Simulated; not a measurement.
# LiTlBr2 (invented, alpha-NaFeO2 type): hot electrons and the phonons, part 3 of 3

Wanted: frequencies and pressure of LiTlBr2 (invented, alpha-NaFeO2 type) with hot electrons and cold ions. The cell was relaxed beforehand at this level; its volume lies 1.9 % under that of the starting entry.

DFT PBE, scalar-relativistic, plane waves, PAW.

So far. Step 7 (Self-consistent run, smearing width 0.7 eV, width 0.7 …): Against step 5 (now smearing width 0.7 eV and width 0.7 eV), the free energy moves by -68.4 meV an atom, the gap on the ground-state mesh goes from 2.31 to 2.41 eV, the pressure goes from 0.00 to 0.39 GPa and the direct gap on the ground-state mesh goes from 3.05 eV to 3.10 eV. The relaxed cell has a = 4.223, c = 22.493 Å (conventional setting).

## 10. Dispersion with thermal carriers, carrier screening no (continued)

Lowest modes at the softest wavevector of the mesh; phase exp(i q.(R + tau)). The modes at q = (0.000, 0.000, 0.500) (shares of kinetic energy by element, %):

```csv
mode,frequency (cm⁻¹),Li %,Tl %,Br %
1,22.2,0,37,63
2,22.9,0,63,37
3,30.7,0,97,3
4,49.7,0,37,63
5,63.7,0,61,39
6,72.8,0,0,100
```

Displacements in mode 1 (22.2 cm⁻¹), the largest set to 1, in the home cell:
```
Li1  0.00  0.00  0.00
Tl2  0.00 -0.66 -0.31
Br3  0.00  0.37 -1.00
Br4  0.00  0.37 -1.00
```

Displacements in mode 4 (49.7 cm⁻¹), the largest set to 1, in the home cell:
```
Li1  0.00  0.00  0.00
Tl2 -0.68  0.00  0.00
Br3  1.00  0.00  0.00
Br4  1.00  0.00  0.00
```

The modes has structure finer than the step of the table below, so its rows give means over 10 cm⁻¹, whole bins alone (the curve runs from -10 to 297 cm⁻¹). Peaks (cm⁻¹: height): Br 26.7: 0.0406, 63.4: 0.130, 80.8: 0.120; Li 100.1: 0.0643, 125.2: 0.0246, 138.7: 0.0238, 198.5: 0.0335; Tl 28.6: 0.169.

Phonopy on the run's constants, 15x15x15 mesh, Gaussian sigma 2.2 cm⁻¹. Table of modes by wavenumber; means over each step; values in 1/cm⁻¹/cell:

```csv
wavenumber (cm⁻¹),Br,Li,Tl
0,9.2e-5,2.5e-6,1.2e-4
10,0.00143,5.3e-5,0.00222
20,0.0139,4.3e-4,0.0460
30,0.0336,0.00101,0.135
40,0.0191,6.0e-4,0.0533
50,0.0797,0.00137,0.0174
60,0.124,0.00294,0.0265
70,0.0990,0.00270,0.00918
80,0.108,0.0110,0.00478
90,0.0713,0.0205,0.00139
100,0.0237,0.0500,5.0e-4
110,0.00843,0.0166,1.4e-4
120,0.00260,0.0166,1.6e-4
130,0.00181,0.0145,1.1e-4
140,0.00189,0.0189,3.6e-4
150,9.4e-4,0.0136,2.5e-4
160,0.00114,0.0118,3.3e-4
170,0.00151,0.0154,4.2e-4
180,0.00194,0.0198,5.3e-4
190,0.00173,0.0224,5.0e-4
200,0.00198,0.0298,5.3e-4
210,0.00121,0.0164,2.5e-4
220,2.5e-4,0.00396,5.9e-5
230,1.4e-4,0.00331,3.3e-5
240,5.7e-5,0.00141,1.4e-5
250,8.4e-5,0.00229,1.3e-5
260,3.3e-5,9.1e-4,7.5e-7
270,4.8e-5,0.00136,0
280,1.3e-5,3.7e-4,0
290,0,1.0e-6,0
```

Harmonic mean-square displacement, third of the trace. U eq, by row:

```csv
T (K),Li1 U_eq (Å²),Tl2 U_eq (Å²),Br3 U_eq (Å²),Br4 U_eq (Å²)
0,0.01907,0.00254,0.00352,0.00352
100,0.03089,0.01248,0.01071,0.01071
300,0.07834,0.0369,0.03082,0.03082
600,0.1538,0.0737,0.06139,0.06139
```

U (Cartesian) at 300 K (Å²), principal values of the symmetric part by kind of site:

```csv
atom,atoms with these values,low,middle,high,mean
Li1,1,0.0660,0.0845,0.0845,0.0783
Tl2,1,0.0344,0.0344,0.0420,0.0369
Br3,2,0.0305,0.0305,0.0315,0.0308
```

In full for Li1:

```
0.0845 0.0000 0.0000
0.0000 0.0845 0.0000
0.0000 0.0000 0.0660
```

## 11. Dispersion with thermal carriers, carrier screening yes

Input file input.yaml:

```yaml
crystal:
  lattice:
    - [2.1117154859, 1.2191995042, 7.4977603664]
    - [-2.1117154859, 1.2191995042, 7.4977603664]
    - [0.0, -2.4383990085, 7.4977603664]
  atoms:
    - { symbol: Li, position: [1.0, 0.0, 0.0] }
    - { symbol: Tl, position: [0.5, 0.5, 0.5] }
    - { symbol: Br, position: [0.2672834057, 0.2672834057, 0.2672834057] }
    - { symbol: Br, position: [0.7327165943, 0.7327165943, 0.7327165943] }
kpoints:
  mp_grid: { grid: [10, 10, 10] }
hamiltonian:
  xc: pbe
scf:
  occupations: { method: fermi_dirac, width: 0.2 }
  n_extra_bands: 10
output:
  eigenvalues: true
phonons:
  method: dfpt
  qmesh: [2, 2, 2]
  temperatures: { t_max: 1000, t_step: 50 }
  qpath:
    path:
      - [[0.0, 0.0, 0.0], [0.5, 0.5, 0.5], [0.81570565, 0.18429435, 0.5]]
      - [[0.5, -0.18429435, 0.18429435], [0.5, 0.0, 0.0], [0.0, 0.0, 0.0], [0.34214717, -0.34214717, 0.0]]
      - [[0.65785283, 0.0, 0.34214717], [0.5, 0.0, 0.5], [0.0, 0.0, 0.0]]
    npoints: 10
  carrier_screening: true
```

Run with:

```sh
$ dft run input.yaml --threads 4 --pin off --max-ram 8192MiB --backend cpu --events-out ev --progress --plain --runs-dir out
```

Numbers of over 12 decimals in the logs are rounded to 6 here.

The log of the run:

```text
[...]
Crystal: 4 atoms, lattice volume = 115.823 Å³
Basis set: ecut = 420 eV, 2239 PW (Γ), exchange–correlation on 108×108×108 points (8 copies of the dense FFT grid, shifted against one another)
Bands: 25, of which v1, the nominal top of the filled ones, is band 15 counted from 1 (14 counted from 0)
Symmetry: 12 space group operations
k-points: 116 of 1000
[...]
97.71      2            13.9684
        106.55      1             1.2176
        112.43      1             0.0000
        278.69      1             9.0259
  the carriers of the deck's filling screen more than half of the dipole–dipole term, in a medium of the cell's mean ε∞, within 3.64e-2 Å⁻¹ of Γ, 2.87e-2 of the lattice's Debye wave vector; it is laid as they screen it
--- Phonons (arbitrary-q DFPT): 4 irreducible q on the 2×2×2 mesh ---
[...]
interpolated dispersion: 74 rows × 12 modes
[...]
[key lines of the parts left out:]
SCF converged after 9 iterations
Free energy (F): -17219.870564 eV
Fermi energy:    4.584280 eV
```

Run time: 15 min. Hardware: 4 threads of Arm Neoverse V2, shared host; peak memory 3.1 GiB.

This step gave:

| Quantity | Value |
| --- | --- |
| zero point energy | 0.05989 eV/cell |
| highest frequency | 277.5 cm⁻¹ |
| mean frequency | 79.5 cm⁻¹ |
| Debye temperature moment2 | 173 K, from the second moment of the spectrum |
| log mean frequency | 66 cm⁻¹ |

ε∞:

```
4.09 0.00 0.00
0.00 4.09 0.00
0.00 0.00 4.64
```

Between step 10 and this run (with carrier screening) the value for the highest frequency moves from 279 cm⁻¹ to 278 cm⁻¹.

## 12. What came out

```
Fermi-Dirac width x as an electron temperature (eV), first and last : 0.05 and 0.7
electron temperature (K), first and last                            : 580 and 8123
pressure change (GPa), first and last                               : 0 and 0.383
gap between the band sets (eV), first and last                      : 2.303 and 2.413
Fermi level - valence top (eV), first and last                      : 1.130 and 1.45
largest force component (eV/Å), first and last                      : 8.00e-4 and 0.1732
highest Γ mode (cm⁻¹), first and last                               : 215.1 and 192.9
lowest optical Γ mode (cm⁻¹), first and last                        : 45 and 45.1
```

In words: With a Fermi–Dirac width of 0.7 eV the highest zone-centre frequency falls by 10.3 %. The highest zone-centre frequency goes from 215 to 193 cm⁻¹ at the last point. At the last point the carriers raise the mean pressure on the clamped cell by 0.4 GPa. Frequencies are ranked by size, not followed by pattern, so where modes cross a single mode can soften far more than these figures show. In the members of the series only the zone centre was solved for the phonons. The ions stay cold while the electrons are hot. Spin–orbit coupling is left out, which can shift and split bands of the heavier elements. The structure was built on a prototype and is not known to exist; its stability against other structures was not tested.

[Launcher and loader lines and one remark on files are left out of these logs.]

[Logs are printed without paths, hosts, clocks, repeated set-up lines and the standing remarks that a program may print on its own settings, such as how far it seeks lower states.]

[Hosts, paths, dates, database ids (printed as entryN), source tags and the programs' standing remarks are cut or masked in the printed files.]
